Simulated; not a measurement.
# PtS2/PtS2 (1T bilayer): the gap up the ladder of methods

Wanted: a ladder of band gaps for PtS2/PtS2 (1T bilayer), from density functionals to G0W0.

Calculated with an electronic-structure code; density functionals, hybrids and G0W0, plane waves, PAW.

**1. The starting structure**

The cell holds 6 atoms: 2 Pt and 4 S. Its edges and angles: a = 3.548 Å, b = 3.548 Å, c = 38.400 Å, α = 90.0°, β = 90.0°, γ = 120.0°. Regions: layer 1 (PtS2), 3 atoms (1 Pt and 2 S); layer 2 (PtS2), 3 atoms (1 Pt and 2 S). Vacuum lies along c.

The structure was relaxed with PBE-D3(BJ). At the settings of the band run the largest force is still 0.10 eV/Å. The runs that relaxed it are not among those shown. Spin-orbit coupling is left out unless a step names it. The Coulomb interaction is cut off across the vacuum.

The logs state that the PAW files were generated under PBE.

**2. PBE on the 6×6×1 mesh**

Levels along a band path and on the mesh show where this functional puts the band edges.

This step: DFT, PBE, plane waves, PAW; PAW set soft_1.

input.yaml reads:

```yaml
crystal:
  lattice:
    - [3.5482056439, 0.0, 0.0]
    - [-1.774102822, 3.0728362255, 0.0]
    - [0.0, 0.0, 38.4]
  atoms:
    - { symbol: Pt, position: [0.0, 0.0, 0.4332289893] }
    - { symbol: S, position: [0.3333333333, 0.6666666667, 0.4652881175] }
    - { symbol: S, position: [0.6666666667, 0.3333333333, 0.400925921] }
    - { symbol: Pt, position: [0.6666666667, 0.3333333333, 0.5667291691] }
    - { symbol: S, position: [0.3333333333, 0.6666666667, 0.599074079] }
    - { symbol: S, position: [0.0, 0.0, 0.5348263954] }
  periodic: [true, true, false]
kpoints:
  mp_grid: { grid: [6, 6, 1] }
  band_path:
    path:
      - [0, 0, 0]
      - [0.5, 0, 0]
      - [0.3333333333333, 0.3333333333333, 0]
      - [0, 0, 0]
    npoints: 10
hamiltonian:
  xc: pbe
  pseudopotentials: { kind: paw, paw: { folder: soft_1 } }
scf:
  occupations: { method: fermi_dirac, width: 0.02 }
  n_extra_bands: 6
output:
  eigenvalues: true
  forces: true
  stress: true
  write_density: true
  write_potential: true
  elf: true
  volumetric_format: npy
```

On the command line:

```bash
dft run input.yaml --threads 4 --pin off --max-ram 17510MiB --backend cpu --events-out ev --progress --plain --runs-dir out
```

Numbers of over 12 decimals in the logs are rounded to 6 here.

The program printed:

```text
scf.n_extra_bands = 6 over 30 filled bands (N_el = 60.0): the run solves 36 bands
Engine: dft, aarch64-unknown-linux-gnu
Pseudopotentials: kind: paw
Pseudopotential: Pt, paw, valence charge 18, recommended cutoff 420 eV (normal), soft_1/Pt.paw
Pseudopotential: S, paw, valence charge 6, recommended cutoff 420 eV (normal), soft_1/S.paw
Functional definition: PBE
  parameter kappa = 0.804
  parameter beta = 0.066725
  exchange = pbe_x(kappa = kappa, mu = beta*pi^2/3)
  correlation = pbe_c(beta = beta)
Crystal: 6 atoms, lattice volume = 418.677 Å³
Basis set: ecut = 420 eV, 8067 PW (Γ), exchange–correlation on 48×48×540 points (8 copies of the dense FFT grid, shifted against one another)
Bands: 36, of which v1, the nominal top of the filled ones, is band 30 counted from 1 (29 counted from 0)
Symmetry: 6 space group operations
Space group: P3m1 (ITA 156), of the structure as read, at distance tolerance 7.5e-5 Å
k-points: 7 of 36 (time reversal used)
Non-local potential: Pt, projectors of the file, l = 0: 3, l = 1: 2, l = 2: 2, l = 3: 1
Non-local potential: S, projectors of the file, l = 0: 2, l = 1: 2, l = 2: 1
PAW form: soft (Blöchl's): semilocal exchange-correlation on the pseudo side does not see the compensation charge
PAW one-centre angular grid: Pt, 590 points (default); XC on 64 Gauss nodes
PAW one-centre angular grid: S, 110 points (default); XC on 64 Gauss nodes
Initial density: superposition of atomic densities (neutral atoms: chi_scale 0, normalization atom)
Initial wavefunctions: pseudopotential atomic-orbital guess
Functional: x = pbe(κ = 0.804, μ = 0.219515), c = pbe(β = 0.066725)
SCF iter   1: F=—  HF=-28662.434955 eV  |F-HF|=—  |Δ(HF+E_count)|=         —  Δρ=5.23e-2  dr2=1.40e1  ethr=3.10e-3  ⟨swp⟩=18.4  Hψ=2101  notcnv=0
preconditioner: auto → Resta (q_TF=auto, 1.974 Å⁻¹)  ε∞=3.0  [insulator: Δε(μ)=1.590 eV  Ē_g=8.525 eV  σ=0.020 eV  W_gap=1.00  n_scr=24 (ndim 8)  ℏωp=12.0 eV  f_vac=0.709  D(μ)=0.00/eV (n_scr^D=0)  ε∞_Penn≈3.0  vacuum switching on, ρ_ref=5.3e-3 e/Å³]
SCF iter   2: F=—  HF=-28660.739992 eV  |F-HF|=—  |Δ(HF+E_count)|=    1.69e0  Δρ=2.66e-2  dr2=4.95e0  ethr=3.10e-3  ⟨swp⟩=4.6  Hψ=831  notcnv=0  defer=14
SCF iter   3: F=—  HF=-28659.804109 eV  |F-HF|=—  |Δ(HF+E_count)|=   9.36e-1  Δρ=1.09e-2  dr2=1.80e-1  ethr=3.10e-3  ⟨swp⟩=4.3  Hψ=627  notcnv=0  defer=13
SCF iter   4: F=—  HF=-28659.867590 eV  |F-HF|=—  |Δ(HF+E_count)|=   6.35e-2  Δρ=4.62e-3  dr2=8.47e-1  ethr=3.00e-4  ⟨swp⟩=4.6  Hψ=667  notcnv=0  defer=14
SCF iter   5: F=—  HF=-28659.801809 eV  |F-HF|=—  |Δ(HF+E_count)|=   6.58e-2  Δρ=1.48e-3  dr2=1.34e-2  ethr=3.00e-4  ⟨swp⟩=4.0  Hψ=462  notcnv=0  defer=14
SCF iter   6: F=—  HF=-28659.801898 eV  |F-HF|=—  |Δ(HF+E_count)|=   8.83e-5  Δρ=6.53e-4  dr2=1.21e-2  ethr=2.23e-5  ⟨swp⟩=3.6  Hψ=622  notcnv=0  defer=14
SCF iter   7: F=—  HF=-28659.800934 eV  |F-HF|=—  |Δ(HF+E_count)|=   9.64e-4  Δρ=2.63e-4  dr2=6.01e-4  ethr=2.01e-5  ⟨swp⟩=2.3  Hψ=317  notcnv=0  defer=14
SCF iter   8: F=—  HF=-28659.801081 eV  |F-HF|=—  |Δ(HF+E_count)|=   1.48e-4  Δρ=1.67e-4  dr2=2.20e-4  ethr=1.00e-6  ⟨swp⟩=3.1  Hψ=538  notcnv=0  defer=14
SCF iter   9: F=—  HF=-28659.801063 eV  |F-HF|=—  |Δ(HF+E_count)|=   1.86e-5  Δρ=5.49e-5  dr2=2.97e-5  ethr=3.66e-7  ⟨swp⟩=2.4  Hψ=403  notcnv=0  defer=14
SCF iter  10: F=—  HF=-28659.801076 eV  |F-HF|=—  |Δ(HF+E_count)|=   1.33e-5  Δρ=2.00e-5  dr2=3.53e-6  ethr=4.95e-8  ⟨swp⟩=3.3  Hψ=530  notcnv=0  defer=14
SCF iter  11: F=—  HF=-28659.801077 eV  |F-HF|=—  |Δ(HF+E_count)|=   1.46e-6  Δρ=5.92e-6  dr2=1.77e-7  ethr=5.88e-9  ⟨swp⟩=3.4  Hψ=540  notcnv=0  defer=14
SCF iter  12: F=-28659.801078 eV  HF=-28659.801078 eV  |F-HF|=2.60e-8  |Δ(HF+E_count)|=   2.78e-7  Δρ=1.37e-6  dr2=9.78e-9  ethr=1.67e-10  ⟨swp⟩=30.3  Hψ=3082  notcnv=0
SCF 1 converged in 12 iterations: F = -28659.801078 eV  dr2 = 9.78e-9
[...]
NSCF: frozen V_eff on 31 k-points
SCF converged after 12 iterations
Free energy (F): -28659.801078 eV
Harris-Foulkes:  -28659.801078 eV  (|F-HF|=2.60e-8)
Internal energy: -28659.801078 eV  (E = F + TS)
E sigma→0 (E₀):  -28659.801078 eV
Fermi energy:    -5.137719 eV
--- Per-component energies (eV) ---
  E_band       = -1617.598440
  E_kinetic    = 1611.631656
  E_local      = -199009.076163  (includes V_loc(G=0)·N_el)
  E_nonlocal   = 543.838589
  E_hartree    = 98390.477627
  E_xc         = -819.079696
  E_vxc        = -872.076684  (∫ρ·V_xc dr)
  E_paw        = -21400.840940  (= ΣΔE_a)
  E_vpaw       = -672.879138  (= ΣTr[D̂ρ^β])
  E_aug_tail   = 0.002225  (compensation charges beyond the density's cutoff)
  E_ewald      = 92023.245623
  E_smearing   = -0.000000  (= −TS)
  E_closure    = -0.000000  (closes the sum)
  Σ components = -28659.801078   (vs F -28659.801078, Δ=0.00e0)
--- Forces (eV/Å), atoms counted from 1 ---
  atom   1  Pt     0.00000000     0.00000000    -0.09653958
  atom   2  S     -0.00000000     0.00000000    -0.05088202
  atom   3  S      0.00000000     0.00000000    -0.09638810
  atom   4  Pt    -0.00000000    -0.00000000     0.10352184
  atom   5  S     -0.00000000    -0.00000000     0.09458995
  atom   6  S     -0.00000000    -0.00000000     0.04569516
  max |Σ_I F_I| component: 2.75e-6 eV/Å
--- 2D stress c σ (N/m, compression-positive) ---
        3.147598      -0.000000       0.000000
       -0.000000       3.147598       0.000000
        0.000000       0.000000       0.000000
  P = ½ c Tr σ = 3.1476 N/m
--- Band table (eV; the first three rows and the last of 7) ---
  k-point 0: bands = [... 26 lower, -6.7406, -6.5629, -6.5629, -6.1023, -3.2641, -3.2641, -3.0308, -3.0308, ... 2 higher]
  k-point 1: bands = [... 26 lower, -6.5917, -6.4866, -6.4267, -5.8025, -4.3265, -4.1124, -3.6299, -3.3362, ... 2 higher]
  k-point 2: bands = [... 26 lower, -7.3162, -7.1248, -6.9986, -6.5924, -4.4031, -3.7953, -3.7032, -3.3435, ... 2 higher]
  k-point 6: bands = [... 26 lower, -7.2650, -7.1302, -6.9684, -6.9553, -4.4823, -4.2774, -4.1624, -3.7953, ... 2 higher]
```

The job ended after 8.1 s (4 threads of Arm Neoverse V2, shared host; peak memory 0.79 GiB).

In the SCF lines HF is the Harris–Foulkes energy and dr2 the Hartree energy of the density residual, in eV; the loop may stop once dr2 is under the threshold and the program's other checks hold. Hψ counts applications of the Hamiltonian.

Numbers from this step:

```
filled bands                    : 30
gap                             : 1.036 eV
valence top at                  : k = (0.067, 0.067, 0.000)
conduction bottom at            : k = (0.250, 0.000, 0.000)
least direct gap                : 1.395 eV
cell height                     : 38.4 Å
thickness between outer atoms   : 7.609 Å
ionisation potential (top face) : 5.812 eV
electron affinity (top face)    : 4.776 eV
```

Over mesh and path the gap is 1.036 eV, from k = (0.067, 0.067, 0.000) to k = (0.250, 0.000, 0.000). The least direct gap found is 1.395 eV, at k = (0.200, 0.000, 0.000). On the 6×6×1 mesh alone the same run gives 1.320 eV, so that mesh misses an edge of PBE: 1.320 − 1.036 = +0.284 eV.

**3. PBE+SOC on the 6×6×1 mesh**

This run has two-component orbitals with spin-orbit coupling.

This step: DFT, PBE with spin-orbit coupling, plane waves, PAW; PAW set soft_1.

input.yaml, the sections that differ from step 2:

```yaml
kpoints:
  mp_grid: { grid: [6, 6, 1] }
  band_path:
    path:
      - [0.0, 0.0, 0.0]
      - [0.5, 0.0, 0.0]
      - [0.3333333333, 0.3333333333, 0.0]
      - [0.0666666667, 0.0666666667, 0.0]
      - [0.25, 0.0, 0.0]
      - [0.2, 0.0, 0.0]
    npoints: 1
hamiltonian:
  xc: pbe
  pseudopotentials: { kind: paw_fr, paw: { folder: soft_1 } }
scf:
  occupations: { method: fermi_dirac, width: 0.02 }
  n_extra_bands: 12
magnetization:
  noncollinear: true
  spin_orbit: true
# crystal, output: as in step 2
```

The program printed:

```text
[...]
non-collinear run that drives no moment, with spin-orbit: no starting moment large enough to seed its density (crystal.atoms[].spin), no starting occupations that ask for one, no magnetisation constraint and no magnetic field, so the semilocal B_xc is pinned to zero
Crystal: 6 atoms, lattice volume = 418.677 Å³
Basis set: ecut = 420 eV, 8067 PW (Γ), exchange–correlation on 48×48×540 points (8 copies of the dense FFT grid, shifted against one another)
Bands: 72, of which v1, the nominal top of the filled ones, is band 60 counted from 1 (59 counted from 0)
Symmetry: 6 space group operations + 6 with time reversal
[...]
k-points: 7 of 36 (time reversal used)
Projection manifold: j_resolved (fully-relativistic pseudo-atomic orbitals)
[...]
atom   2  S     -0.00000000     0.00000000    -0.03221077
  atom   3  S      0.00000000     0.00000000    -0.11709480
  atom   4  Pt    -0.00000000     0.00000000     0.11017224
  atom   5  S      0.00000000    -0.00000000     0.11504591
  atom   6  S     -0.00000000     0.00000000     0.02770134
  max |Σ_I F_I| component: 2.64e-5 eV/Å
--- 2D stress c σ (N/m, compression-positive) ---
        3.172255      -0.000000       0.000000
       -0.000000       3.172255       0.000000
        0.000000       0.000000       0.000000
  P = ½ c Tr σ = 3.1723 N/m
--- Band table (eV; the first three rows and the last of 7) ---
  k-point 0: bands = [... 56 lower, -6.4742, -6.4742, -6.0993, -6.0993, -3.3867, -3.3867, -3.1572, -3.1572, ... 8 higher]
  k-point 1: bands = [... 56 lower, -6.3589, -6.3260, -5.7928, -5.7922, -4.3333, -4.2999, -4.1259, -4.0954, ... 8 higher]
  k-point 2: bands = [... 56 lower, -6.8860, -6.8718, -6.5384, -6.5108, -4.3816, -4.3707, -3.8005, -3.7976, ... 8 higher]
  k-point 6: bands = [... 56 lower, -7.0293, -6.9261, -6.8719, -6.8652, -4.4947, -4.4101, -4.3093, -4.2074, ... 8 higher]
[key lines of the parts left out:]
SCF converged after 13 iterations
Magnetization: |M| = 0.0000 μB,  M = (+0.0000, +0.0000, +0.0000) μB
Free energy (F): -28729.201894 eV
Fermi energy:    -5.129578 eV
```

Wall time 37 s (4 threads); peak memory 2.2 GiB.

Numbers from this step:

```yaml
gap: 1.053 eV
valence_top_at: k = (0.067, 0.067, 0.000)
conduction_bottom_at: k = (0.250, 0.000, 0.000)
least_direct_gap: 1.381 eV
cell_height: 38.4 Å
thickness_between_outer_atoms: 7.609 Å
ionisation_potential_top_face: 5.800 eV
electron_affinity_top_face: 4.747 eV
```

Over mesh and listed points the gap is 1.053 eV, from k = (0.067, 0.067, 0.000) to k = (0.250, 0.000, 0.000). The least direct gap found is 1.381 eV, at k = (0.200, 0.000, 0.000). On the 6×6×1 mesh alone the same run gives 1.297 eV, so that mesh misses an edge of PBE+SOC: 1.297 − 1.053 = +0.244 eV. PBE+SOC against PBE: 1.053 − 1.036 = +0.017 eV, with the same mesh, set of files (read in its fully relativistic form for the spin-orbit run) and cutoff, and both edges at the same k points. The spin-orbit run sees mesh and listed points alone, so its gap is an upper bound: the coupling can move an edge off these points, the more so as this crystal has no centre of inversion, and the change over the zone, its sign included where it is small, is not known. The program's warnings for this run: xc potential rough in thin density.

**4. HSE06 on the 6×6×1 mesh**

HSE06 mixes in a quarter of exact exchange at short range.

This step: DFT, HSE06, plane waves, PAW; PAW set soft_1.

Changes to input.yaml since step 3:

```diff
@@ -25,14 +25,9 @@
 hamiltonian:
-  xc: pbe
-  pseudopotentials: { kind: paw_fr, paw: { folder: soft_1 } }
+  xc: hse06
+  pseudopotentials: { kind: paw, paw: { folder: soft_1 } }
 scf:
-  occupations: { method: fermi_dirac, width: 0.02 }
-  n_extra_bands: 12
-magnetization:
-  noncollinear: true
-  spin_orbit: true
+  occupations: { method: fixed }
+  n_extra_bands: 6
 output:
   eigenvalues: true
-  forces: true
-  stress: true
   write_density: true
```

The program printed:

```text
[...]
davidson cushion auto → on  (no smearing: the cushion is to keep the highest requested band from converging to the state above it; pin scf.eigensolver.cushion to override)
Crystal: 6 atoms, lattice volume = 418.677 Å³
Basis set: ecut = 420 eV, 8067 PW (Γ)
Bands: 36, of which v1, the nominal top of the filled ones, is band 30 counted from 1 (29 counted from 0)
Symmetry: 6 space group operations
[...]
k-points: 7 of 36 (time reversal used)
[...]
k-point 0: bands = [... 26 lower, -7.2924, -7.0972, -7.0972, -6.6106, -3.0238, -3.0238, -2.7614, -2.7614, ... 2 higher]
  k-point 1: bands = [... 26 lower, -7.3147, -7.1438, -7.1172, -6.3831, -4.1757, -3.9403, -3.3879, -3.0601, ... 2 higher]
  k-point 2: bands = [... 26 lower, -8.1440, -7.9210, -7.7441, -7.3267, -4.2217, -3.5730, -3.4519, -3.0456, ... 2 higher]
  k-point 6: bands = [... 26 lower, -8.2996, -8.1418, -7.9353, -7.9280, -4.2749, -4.0536, -3.9199, -3.5244, ... 2 higher]
  the weakly bound empty levels are not read free of the cell's end (exact_exchange)
[key lines of the parts left out:]
Free energy (F): -28666.177127 eV
Fermi energy:    -6.383117 eV
```

Elapsed: 2.5 min, on 4 threads; peak memory 6 GiB; 9.3 min of CPU time.

This step gave:

```
gap                             : 1.741 eV
valence top at                  : k = (0.067, 0.067, 0.000)
conduction bottom at            : k = (0.250, 0.000, 0.000)
least direct gap                : 2.141 eV
ionisation potential (top face) : 6.372 eV
electron affinity (top face)    : 4.631 eV
exact-exchange fraction         : 0.25
```

Over mesh and listed points the gap is 1.741 eV, from k = (0.067, 0.067, 0.000) to k = (0.250, 0.000, 0.000). The least direct gap found is 2.141 eV, at k = (0.200, 0.000, 0.000). On the 6×6×1 mesh alone the same run gives 2.108 eV, so that mesh misses an edge of HSE06: 2.108 − 1.741 = +0.367 eV. HSE06 against PBE: 1.741 − 1.036 = +0.705 eV, with the same mesh, files and cutoff, and both edges at the same k points. The program's warnings for this run: xc potential rough in thin density.

[end of part 1 of 2]

[Paths, hosts, dates, memory and timing lines, banners, echoed tables and standing remarks are left out of the program output.]

[Logs are printed without paths, hosts, clocks, repeated set-up lines and the standing remarks that a program may print on its own settings, such as how far it seeks lower states.]

[Runs of the session that timed out or met a known fault of the program may be left out.]

[Cells called generated may have been cut or substituted from an entry of the Crystallography Open Database or the Materials Project.]

[Hosts, paths, dates, database ids (printed as entryN), source tags and the programs' standing remarks are cut or masked in the printed files.]
